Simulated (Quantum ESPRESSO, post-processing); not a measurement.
# SrZrO3, cubic perovskite type, strained in the (001) plane: a series in biaxial strain in the plane, part 7 of 7

Aim: how the results for SrZrO3, cubic perovskite type, strained in the (001) plane change with biaxial strain in the plane.

Quantum ESPRESSO 7.5; plane-wave DFT, PBE, GBRV ultrasoft pseudopotentials.

So far. Step 9 (Relaxing cell and ions, 3 %):  The last row is no step: it is a fresh SCF in the final cell with a new plane-wave basis, +1 meV from the row before.

The structure was built from a prototype and need not be the compound's stable phase.

## 12. Relaxing cell and ions, 4 %

Contents of m8.relax.in:

```
&control
  prefix = 'm8.relax'
  outdir = './out'
  pseudo_dir = './pseudo'
  nstep = 40
  forc_conv_thr = 0.001
  calculation = 'vc-relax'
/
&system
  ibrav = 0
  nat = 5
  ntyp = 3
  ecutwfc = 50
  ecutrho = 250
  occupations = 'fixed'
/
&electrons
  conv_thr = 1e-10
  mixing_beta = 0.6
  electron_maxstep = 120
/
&ions
/
&cell
  cell_dofree = 'z'
  press_conv_thr = 0.3
/
ATOMIC_SPECIES
  Sr  87.6200  sr_pbe_v1.uspp.F.UPF
  O   15.9990  o_pbe_v1.2.uspp.F.UPF
  Zr  91.2240  zr_pbe_v1.uspp.F.UPF
CELL_PARAMETERS angstrom
  4.33831814000000 0.00000000000000 0.00000000000000
  0.00000000000000 4.33831814000000 0.00000000000000
  0.00000000000000 0.00000000000000 4.17145975000000
ATOMIC_POSITIONS crystal
  Sr  0.000000000000 0.000000000000 0.000000000000
  O   0.500000000000 0.500000000000 0.000000000000
  Zr  0.500000000000 0.500000000000 0.500000000000
  O   0.500000000000 0.000000000000 0.500000000000
  O   0.000000000000 0.500000000000 0.500000000000
K_POINTS automatic
  6 6 6 0 0 0
```

Started as:

```bash
$ OMP_NUM_THREADS=1 mpirun -n 4 pw.x -nk 4 -in m8.relax.in > m8.relax.out
```

The program printed:

```text
[banner, memory and clock lines left out]
Program PWSCF v.7.5 starts
[...]
Message from routine setup:
[...]
number of electrons       =        40.00
     number of Kohn-Sham states=           20
     kinetic-energy cutoff     =      50.0000  Ry
     charge density cutoff     =     250.0000  Ry
[...]
number of k points=    40
[...]
Dense  grid:    35407 G-vectors     FFT dimensions: (  45,  45,  40)
[...]
negative rho (up, down):  1.248E-01 0.000E+00
     Starting wfcs are   38 randomized atomic wfcs
[...]
negative rho (up, down):  1.275E-01 0.000E+00
[...]
estimated scf accuracy    <       1.85957800 Ry
[...]
negative rho (up, down):  1.287E-01 0.000E+00
[...]
estimated scf accuracy    <       2.73316101 Ry
[...]
negative rho (up, down):  1.301E-01 0.000E+00
[...]
estimated scf accuracy    <       0.01728871 Ry
[...]
negative rho (up, down):  1.313E-01 0.000E+00
[...]
estimated scf accuracy    <       0.03018264 Ry
[...]
negative rho (up, down):  1.318E-01 0.000E+00
[...]
estimated scf accuracy    <       0.00440734 Ry
[...]
negative rho (up, down):  1.319E-01 0.000E+00
[...]
estimated scf accuracy    <       0.00147246 Ry
[...]
negative rho (up, down):  1.319E-01 0.000E+00
[...]
estimated scf accuracy    <       0.00007834 Ry
[...]
negative rho (up, down):  1.319E-01 0.000E+00
[...]
estimated scf accuracy    <       0.00003901 Ry
[...]
negative rho (up, down):  1.319E-01 0.000E+00
[...]
estimated scf accuracy    <       0.00000597 Ry
[...]
negative rho (up, down):  1.319E-01 0.000E+00
[...]
estimated scf accuracy    <       0.00000225 Ry
[...]
negative rho (up, down):  1.319E-01 0.000E+00
[...]
estimated scf accuracy    <       0.00000102 Ry
[...]
negative rho (up, down):  1.319E-01 0.000E+00
[...]
estimated scf accuracy    <       0.00000030 Ry
[...]
negative rho (up, down):  1.319E-01 0.000E+00
[...]
estimated scf accuracy    <          3.8E-09 Ry
[...]
negative rho (up, down):  1.319E-01 0.000E+00
[...]
estimated scf accuracy    <          4.5E-09 Ry
[...]
negative rho (up, down):  1.319E-01 0.000E+00
[...]
estimated scf accuracy    <          4.9E-09 Ry
[...]
negative rho (up, down):  1.319E-01 0.000E+00
[...]
estimated scf accuracy    <          3.2E-10 Ry
[...]
negative rho (up, down):  1.319E-01 0.000E+00
[...]
highest occupied level (ev):     7.9921
!    total energy              =    -266.93828036 Ry
     estimated scf accuracy    <          2.1E-11 Ry
[...]
one-electron contribution =     -70.51088781 Ry
     hartree contribution      =      55.28700922 Ry
     xc contribution           =     -57.98206829 Ry
     ewald contribution        =    -193.73233349 Ry
     convergence has been achieved in  17 iterations
     negative rho (up, down):  1.319E-01 0.000E+00
[...]
Total force =     0.000000     Total SCF correction =     0.000000
[...]
negative rho (up, down):  1.319E-01 0.000E+00
[...]
negative rho (up, down):  1.318E-01 0.000E+00
[...]
negative rho (up, down):  1.317E-01 0.000E+00
[...]
estimated scf accuracy    <       0.00007581 Ry
[...]
negative rho (up, down):  1.317E-01 0.000E+00
[...]
estimated scf accuracy    <       0.00004630 Ry
[...]
negative rho (up, down):  1.317E-01 0.000E+00
[...]
estimated scf accuracy    <       0.00000489 Ry
[...]
negative rho (up, down):  1.318E-01 0.000E+00
[...]
estimated scf accuracy    <       0.00000051 Ry
[...]
negative rho (up, down):  1.318E-01 0.000E+00
[...]
estimated scf accuracy    <       0.00000009 Ry
[...]
negative rho (up, down):  1.318E-01 0.000E+00
[...]
estimated scf accuracy    <          7.7E-09 Ry
[...]
negative rho (up, down):  1.318E-01 0.000E+00
[...]
estimated scf accuracy    <          6.5E-09 Ry
[...]
negative rho (up, down):  1.318E-01 0.000E+00
[...]
estimated scf accuracy    <          2.7E-10 Ry
[...]
negative rho (up, down):  1.318E-01 0.000E+00
[...]
highest occupied level (ev):     8.0916
!    total energy              =    -266.93946107 Ry
     estimated scf accuracy    <          5.2E-11 Ry
[...]
one-electron contribution =     -69.76252882 Ry
     hartree contribution      =      55.09087414 Ry
     xc contribution           =     -58.00984354 Ry
     ewald contribution        =    -194.25796285 Ry
     convergence has been achieved in   9 iterations
     negative rho (up, down):  1.318E-01 0.000E+00
[...]
Total force =     0.000000     Total SCF correction =     0.000000
[...]
negative rho (up, down):  1.318E-01 0.000E+00
[...]
negative rho (up, down):  1.319E-01 0.000E+00
[...]
negative rho (up, down):  1.318E-01 0.000E+00
[...]
estimated scf accuracy    <       0.00008288 Ry
[...]
negative rho (up, down):  1.318E-01 0.000E+00
[...]
estimated scf accuracy    <       0.00005492 Ry
[...]
negative rho (up, down):  1.319E-01 0.000E+00
[...]
estimated scf accuracy    <       0.00000484 Ry
[...]
negative rho (up, down):  1.319E-01 0.000E+00
[...]
estimated scf accuracy    <       0.00000068 Ry
[...]
negative rho (up, down):  1.319E-01 0.000E+00
[...]
estimated scf accuracy    <       0.00000010 Ry
[...]
negative rho (up, down):  1.319E-01 0.000E+00
[...]
estimated scf accuracy    <          7.2E-09 Ry
[...]
negative rho (up, down):  1.319E-01 0.000E+00
[...]
estimated scf accuracy    <          5.2E-09 Ry
[...]
negative rho (up, down):  1.319E-01 0.000E+00
[...]
estimated scf accuracy    <          2.4E-10 Ry
[...]
negative rho (up, down):  1.319E-01 0.000E+00
[...]
estimated scf accuracy    <          4.9E-11 Ry
[...]
negative rho (up, down):  1.319E-01 0.000E+00
[...]
estimated scf accuracy    <          2.3E-12 Ry
[...]
negative rho (up, down):  1.319E-01 0.000E+00
[...]
highest occupied level (ev):     8.1925
!    total energy              =    -266.93982273 Ry
     estimated scf accuracy    <          1.3E-13 Ry
[...]
one-electron contribution =     -69.01406192 Ry
     hartree contribution      =      54.89884318 Ry
     xc contribution           =     -58.03874700 Ry
     ewald contribution        =    -194.78585699 Ry
     convergence has been achieved in  11 iterations
     negative rho (up, down):  1.319E-01 0.000E+00
[...]
Total force =     0.000000     Total SCF correction =     0.000000
[...]
negative rho (up, down):  1.319E-01 0.000E+00
[...]
negative rho (up, down):  1.319E-01 0.000E+00
[...]
negative rho (up, down):  1.319E-01 0.000E+00
[...]
estimated scf accuracy    <       0.00000073 Ry
[...]
negative rho (up, down):  1.319E-01 0.000E+00
[...]
estimated scf accuracy    <       0.00000046 Ry
[...]
negative rho (up, down):  1.319E-01 0.000E+00
[...]
estimated scf accuracy    <       0.00000003 Ry
[...]
negative rho (up, down):  1.319E-01 0.000E+00
[...]
estimated scf accuracy    <          7.6E-09 Ry
[...]
negative rho (up, down):  1.319E-01 0.000E+00
[...]
estimated scf accuracy    <          9.2E-10 Ry
[...]
negative rho (up, down):  1.319E-01 0.000E+00
[...]
estimated scf accuracy    <          7.4E-11 Ry
[...]
negative rho (up, down):  1.319E-01 0.000E+00
[...]
estimated scf accuracy    <          2.8E-11 Ry
[...]
negative rho (up, down):  1.319E-01 0.000E+00
[...]
highest occupied level (ev):     8.1832
!    total energy              =    -266.93982618 Ry
     estimated scf accuracy    <          5.4E-13 Ry
[...]
one-electron contribution =     -69.08219106 Ry
     hartree contribution      =      54.91614161 Ry
     xc contribution           =     -58.03606619 Ry
     ewald contribution        =    -194.73771053 Ry
     convergence has been achieved in   8 iterations
     negative rho (up, down):  1.319E-01 0.000E+00
[...]
Total force =     0.000000     Total SCF correction =     0.000000
[...]
negative rho (up, down):  1.319E-01 0.000E+00
[...]
number of electrons       =        40.00
     number of Kohn-Sham states=           20
     kinetic-energy cutoff     =      50.0000  Ry
     charge density cutoff     =     250.0000  Ry
[...]
number of k points=    40
[...]
Dense  grid:    34807 G-vectors     FFT dimensions: (  45,  45,  40)
[...]
negative rho (up, down):  1.246E-01 0.000E+00
     Starting wfcs are   38 randomized atomic wfcs
[...]
negative rho (up, down):  1.272E-01 0.000E+00
[...]
estimated scf accuracy    <       1.80527038 Ry
[...]
negative rho (up, down):  1.285E-01 0.000E+00
[...]
estimated scf accuracy    <       2.44483425 Ry
[...]
negative rho (up, down):  1.300E-01 0.000E+00
[...]
estimated scf accuracy    <       0.01684096 Ry
[...]
negative rho (up, down):  1.311E-01 0.000E+00
[...]
estimated scf accuracy    <       0.03690983 Ry
[...]
negative rho (up, down):  1.318E-01 0.000E+00
[...]
estimated scf accuracy    <       0.00461540 Ry
[...]
negative rho (up, down):  1.319E-01 0.000E+00
[...]
estimated scf accuracy    <       0.00234194 Ry
[...]
negative rho (up, down):  1.318E-01 0.000E+00
[...]
estimated scf accuracy    <       0.00002307 Ry
[...]
negative rho (up, down):  1.318E-01 0.000E+00
[...]
estimated scf accuracy    <       0.00017689 Ry
[...]
negative rho (up, down):  1.319E-01 0.000E+00
[...]
estimated scf accuracy    <       0.00002936 Ry
[...]
negative rho (up, down):  1.319E-01 0.000E+00
[...]
estimated scf accuracy    <       0.00000020 Ry
[...]
negative rho (up, down):  1.319E-01 0.000E+00
[...]
estimated scf accuracy    <       0.00000278 Ry
[...]
negative rho (up, down):  1.319E-01 0.000E+00
[...]
estimated scf accuracy    <          9.9E-09 Ry
[...]
negative rho (up, down):  1.319E-01 0.000E+00
[...]
estimated scf accuracy    <          4.4E-09 Ry
[...]
negative rho (up, down):  1.319E-01 0.000E+00
[...]
estimated scf accuracy    <          2.3E-11 Ry
[...]
negative rho (up, down):  1.319E-01 0.000E+00
[...]
estimated scf accuracy    <          1.8E-10 Ry
[...]
negative rho (up, down):  1.319E-01 0.000E+00
[...]
estimated scf accuracy    <          6.2E-12 Ry
[...]
negative rho (up, down):  1.319E-01 0.000E+00
[...]
highest occupied level (ev):     8.1833
!    total energy              =    -266.93973637 Ry
     estimated scf accuracy    <          8.8E-13 Ry
[...]
one-electron contribution =     -69.08205129 Ry
     hartree contribution      =      54.91607070 Ry
     xc contribution           =     -58.03604525 Ry
     ewald contribution        =    -194.73771053 Ry
     convergence has been achieved in  17 iterations
     negative rho (up, down):  1.319E-01 0.000E+00
[...]
Total force =     0.000000     Total SCF correction =     0.000000
[...]
negative rho (up, down):  1.319E-01 0.000E+00
[...]
```

It took 86 s on 4 MPI ranks of Arm Neoverse V1, shared host; peak memory 0.43 GiB; 5.7 min of CPU time.

Step by step:

| step | energy less that of the first step (eV) | largest force (eV/Å) | volume (Å³) |
| --- | --- | --- | --- |
| 1 | 0.0000 | 0.0000 | 78.51 |
| 2 | -0.0161 | 0.0000 | 77.84 |
| 3 | -0.0210 | 0.0000 | 77.16 |
| 4 | -0.0210 | 0.0000 | 77.22 |
| 5 | -0.0198 | 0.0000 | 77.22 |

| conventional cell, symmetrised | before | after | change |
| --- | --- | --- | --- |
| a (Å) | 4.338 | 4.338 | +0.0 % |
| b (Å) | 4.338 | 4.338 | +0.0 % |
| c (Å) | 4.171 | 4.103 | -1.6 % |
| volume (Å³/atom) | 15.70 | 15.44 | -1.6 % |

Final coordinates:

```xyz
5
Lattice="4.3383 0.0000 0.0000 0.0000 4.3383 0.0000 0.0000 0.0000 4.1029" Properties=species:S:1:pos:R:3 pbc="T T T"
Sr    0.0000    0.0000    0.0000
O     2.1692    2.1692    0.0000
Zr    2.1692    2.1692    2.0514
O     2.1692    0.0000    2.0514
O     0.0000    2.1692    2.0514
```

 The last row is no step: it is a fresh SCF in the final cell with a new plane-wave basis, +1 meV from the row before.

This step gave:

* free energy: -3631.9001 eV
* valence top, on the run's zero: 8.183 eV

## 13. SCF with pw.x, 4 %

Contents of m8.scf.in:

```
&control
  prefix = 'm8.scf'
  outdir = './out'
  pseudo_dir = './pseudo'
  calculation = 'scf'
  tprnfor = .true.
/
&system
  ibrav = 0
  nat = 5
  ntyp = 3
  ecutwfc = 40
  ecutrho = 200
  occupations = 'fixed'
  nbnd = 24
/
&electrons
  conv_thr = 1e-09
  mixing_beta = 0.6
  electron_maxstep = 120
/
ATOMIC_SPECIES
  Sr  87.6200  sr_pbe_v1.uspp.F.UPF
  O   15.9990  o_pbe_v1.2.uspp.F.UPF
  Zr  91.2240  zr_pbe_v1.uspp.F.UPF
CELL_PARAMETERS angstrom
  4.33831814000000 0.00000000000000 0.00000000000000
  0.00000000000000 4.33831814000000 0.00000000000000
  0.00000000000000 0.00000000000000 4.10287833500000
ATOMIC_POSITIONS crystal
  Sr  0.000000000000 0.000000000000 0.000000000000
  O   0.500000000000 0.500000000000 0.000000000000
  Zr  0.500000000000 0.500000000000 0.500000000000
  O   0.500000000000 0.000000000000 0.500000000000
  O   0.000000000000 0.500000000000 0.500000000000
K_POINTS automatic
  6 6 6 0 0 0
```

Started as:

```bash
$ OMP_NUM_THREADS=1 mpirun -n 4 pw.x -nk 4 -in m8.scf.in > m8.scf.out
```

The program printed:

```text
[banner, memory and clock lines left out]
Program PWSCF v.7.5 starts
[...]
Message from routine setup:
[...]
number of electrons       =        40.00
     number of Kohn-Sham states=           24
     kinetic-energy cutoff     =      40.0000  Ry
     charge density cutoff     =     200.0000  Ry
[...]
number of k points=    40
[...]
Dense  grid:    24879 G-vectors     FFT dimensions: (  40,  40,  36)
[...]
negative rho (up, down):  1.232E-01 0.000E+00
     Starting wfcs are   38 randomized atomic wfcs
[...]
negative rho (up, down):  1.256E-01 0.000E+00
[...]
estimated scf accuracy    <       1.84331944 Ry
[...]
negative rho (up, down):  1.268E-01 0.000E+00
[...]
estimated scf accuracy    <       2.87426071 Ry
[...]
negative rho (up, down):  1.280E-01 0.000E+00
[...]
estimated scf accuracy    <       0.02997177 Ry
[...]
negative rho (up, down):  1.299E-01 0.000E+00
[...]
estimated scf accuracy    <       0.01838236 Ry
[...]
negative rho (up, down):  1.301E-01 0.000E+00
[...]
estimated scf accuracy    <       0.00344204 Ry
[...]
negative rho (up, down):  1.302E-01 0.000E+00
[...]
estimated scf accuracy    <       0.00130978 Ry
[...]
negative rho (up, down):  1.302E-01 0.000E+00
[...]
estimated scf accuracy    <       0.00001482 Ry
[...]
negative rho (up, down):  1.302E-01 0.000E+00
[...]
estimated scf accuracy    <       0.00000715 Ry
[...]
negative rho (up, down):  1.302E-01 0.000E+00
[...]
estimated scf accuracy    <       0.00000349 Ry
[...]
negative rho (up, down):  1.302E-01 0.000E+00
[...]
estimated scf accuracy    <       0.00000018 Ry
[...]
negative rho (up, down):  1.302E-01 0.000E+00
[...]
estimated scf accuracy    <       0.00000013 Ry
[...]
negative rho (up, down):  1.302E-01 0.000E+00
[...]
estimated scf accuracy    <          2.9E-09 Ry
[...]
negative rho (up, down):  1.302E-01 0.000E+00
[...]
estimated scf accuracy    <          1.1E-09 Ry
[...]
negative rho (up, down):  1.302E-01 0.000E+00
[...]
highest occupied, lowest unoccupied level (ev):     8.1838   11.2275
!    total energy              =    -266.93872537 Ry
     estimated scf accuracy    <          6.1E-12 Ry
[...]
one-electron contribution =     -69.08073898 Ry
     hartree contribution      =      54.91536168 Ry
     xc contribution           =     -58.03563754 Ry
     ewald contribution        =    -194.73771053 Ry
     convergence has been achieved in  14 iterations
     negative rho (up, down):  1.302E-01 0.000E+00
[...]
Total force =     0.000000     Total SCF correction =     0.000000
[...]
```

Run time: 15 s. Hardware: 4 MPI ranks; peak memory 0.34 GiB.

Read from the output:

| Item | Value |
| --- | --- |
| free energy | -3631.8864 eV |
| valence top, on the run's zero | 8.184 eV |
| conduction bottom, on the run's zero | 11.23 eV |
| gap by band count | 3.044 eV |

## 14. Complex bands with pwcond.x, 4 %

Contents of m8.cbs.in:

```
&inputcond
  outdir = './out'
  prefixl = 'm8.scf'
  band_file = 'm8.cbs'
  ikind = 0
  ewind = 4.0
  epsproj = 1e-05
  nz1 = 7
  energy0 = 5.55
  denergy = -0.15
/
3
  0.00000000 0.00000000 1.00000000
  0.50000000 0.00000000 1.00000000
  0.50000000 0.50000000 1.00000000
45
```

Started as:

```bash
$ OMP_NUM_THREADS=1 mpirun -n 4 pwcond.x -in m8.cbs.in > m8.cbs.out
```

The program printed:

```text
[banner, memory and clock lines left out]
Program PWCOND v.7.5 starts
[citation notice left out]

[...]
./out/m8.scf.save/

[...]
negative rho (up, down):  1.302E-01 0.000E+00
     Reading collected, re-writing distributed wavefunctions

===== INPUT FILE containing the left lead =====

     GEOMETRY:

     lattice parameter (alat)  =       8.1982  a.u.
     the volume                =     521.1084 (a.u.)^3
     the cross section         =      67.2110 (a.u.)^2
     l of the unit cell        =       0.9457 (alat)
[...]
0.1499148  -0.0000000  -0.9000000
 Left moving states:
   k1(2pi/a)   k2(2pi/a)   E-Ef (eV)
   0.0541629   0.0000000  -0.9000000
  -0.1499147  -0.0000000  -0.9000000
  -0.1499147  -0.0000000  -0.9000000

---  E-Ef =   -1.0500000  k =    0.5000000   0.5000000
---  ie =         45  ik =          3
 Nchannels of the left tip =            3
 Right moving states:
   k1(2pi/a)   k2(2pi/a)   E-Ef (eV)
  -0.0842245   0.0000000  -1.0500000
   0.1180409  -0.0000000  -1.0500000
   0.1180409  -0.0000000  -1.0500000
 Left moving states:
   k1(2pi/a)   k2(2pi/a)   E-Ef (eV)
   0.0842245   0.0000000  -1.0500000
  -0.1180409  -0.0000000  -1.0500000
  -0.1180409  -0.0000000  -1.0500000

[...]
```

The job ended after 2.9 min (4 MPI ranks; peak memory 0.3 GiB).

K across = (0, 0) in the cell's reciprocal vectors; values within 0.0025 1/Å of each other count once, columns are sorted by size at each energy, a dash where no further value was kept. Im kz of the slowest decaying states against energy, zero at the highest filled level of the SCF mesh:

| energy (eV) | decay 1 (Å⁻¹) | decay 2 (Å⁻¹) | decay 3 (Å⁻¹) |
| --- | --- | --- | --- |
| -1.05 | 0.281 | 0.84 | 0.928 |
| -0.75 | 0.077 | 0.2 | 0.342 |
| -0.60 | 0.216 | 0.272 | 0.323 |
| -0.30 | 0.03 | 0.2 | 0.33 |
| -0.15 | 0.101 | 0.257 | 0.365 |
| 0.00 | 0.137 | 0.284 | 0.392 |
| 0.15 | 0.163 | 0.302 | 0.414 |
| 0.30 | 0.184 | 0.314 | 0.432 |
| 0.60 | 0.216 | 0.328 | 0.446 |
| 0.75 | 0.229 | 0.332 | 0.448 |
| 1.05 | 0.25 | 0.333 | 0.449 |
| 1.20 | 0.258 | 0.331 | 0.447 |
| 1.50 | 0.273 | 0.322 | 0.441 |
| 1.65 | 0.278 | 0.315 | 0.437 |
| 1.95 | 0.287 | 0.296 | 0.424 |
| 2.10 | 0.285 | 0.291 | 0.417 |
| 2.40 | 0.254 | 0.294 | 0.398 |
| 2.55 | 0.235 | 0.294 | 0.388 |
| 2.85 | 0.184 | 0.289 | 0.339 |
| 3.00 | 0.149 | 0.166 | 0.282 |
| 3.30 | 0.254 | 0.341 | 0.432 |
| 3.45 | 0.232 | 0.335 | 0.42 |
| 3.75 | 0.167 | 0.298 | 0.325 |
| 3.90 | 0.113 | 0.317 | 0.351 |
| 4.20 | 0.28 | 0.331 | 0.338 |
| 4.35 | 0.243 | 0.306 | 0.329 |
| 4.65 | 0.115 | 0.24 | 0.318 |
| 4.80 | 0.193 | 0.312 | 0.451 |
| 5.10 | 0.301 | 0.448 | 0.684 |
| 5.25 | 0.295 | 0.442 | 0.674 |
| 5.55 | 0.281 | 0.421 | 0.652 |

## 15. The series side by side

The series in one table, energies over the lowest:

| biaxial strain in the plane | energy (eV) | gap on the mesh (eV) | peak of the slowest decay at Γ (1/Å) | energy of that peak over the valence top (eV) | peak of the slowest decay at (1/2, 0) (1/Å) | peak of the slowest decay at (1/2, 1/2) (1/Å) |
| --- | --- | --- | --- | --- | --- | --- |
| -4 % | 0.2977 | 3.31 | 0.291 | 2.25 | 0.332 | - |
| -3 % | 0.1629 | 3.319 | 0.29 | 2.25 | 0.33 | - |
| -2 % | 0.0710 | 3.326 | 0.289 | 2.1 | 0.326 | - |
| -1 % | 0.0179 | 3.331 | 0.289 | 2.1 | 0.325 | - |
| 0 % | 0.0000 | 3.333 | 0.289 | 2.1 | 0.323 | - |
| 1 % | 0.0141 | 3.252 | 0.29 | 2.1 | 0.319 | - |
| 2 % | 0.0571 | 3.178 | 0.29 | 2.1 | 0.318 | 0.347 |
| 3 % | 0.1263 | 3.108 | 0.287 | 1.95 | 0.317 | 0.345 |
| 4 % | 0.2191 | 3.044 | 0.287 | 1.95 | 0.313 | 0.344 |

## 16. A check by hand

Within ±2 % E = 160.1 eV × ε². With E = V M ε² for equal strain along both axes, M = 160.1/72.59 Å³ × 160.2 = 353 GPa.

## 17. Summary of results

* gap on the mesh, at -4 % and at 4 %: 3.31, 3.04 eV
* peak of the slowest decay at Γ, at -4 % and at 4 %: 0.29, 0.29 1/Å
* energy of that peak over the valence top, at -4 % and at 4 %: 2.25, 1.95 eV
* peak of the slowest decay at (1/2, 0), at -4 % and at 4 %: 0.33, 0.31 1/Å
* biaxial modulus, with c free: 353 GPa

What this shows: The series holds 9 members (PBE, GBRV ultrasoft). From -4 % to 4 % the gap on the mesh goes from 3.31 to 3.04 eV by way of 3.33 at 0 %. Strain of either sign splits the degenerate band edges, which is one way to get a peak at zero. From -4 % to 4 % the peak of the slowest decay at Γ goes from 0.29 to 0.29 1/Å, not quite steadily. From -4 % to 4 % the energy of that peak over the valence top falls from 2.25 to 1.95 eV. From -4 % to 4 % the peak of the slowest decay at (1/2, 0) falls from 0.33 to 0.31 1/Å. Atoms keep their symmetric sites, so polar or tilted distortions are left out; semilocal gaps and decay constants are too small; no spin-orbit coupling; three points across.

[Logs are printed without paths, hosts, clocks, repeated set-up lines and the standing remarks that a program may print on its own settings, such as how far it seeks lower states.]

[Hosts, paths, dates, database ids (printed as entryN), source tags and the programs' standing remarks are cut or masked in the printed files.]

[Maps of the electrostatic potential energy from the unnamed code leave out the sawtooth potential of an applied field or a dipole correction, so their vacuum need not be flat; planar profiles and work functions include it.]
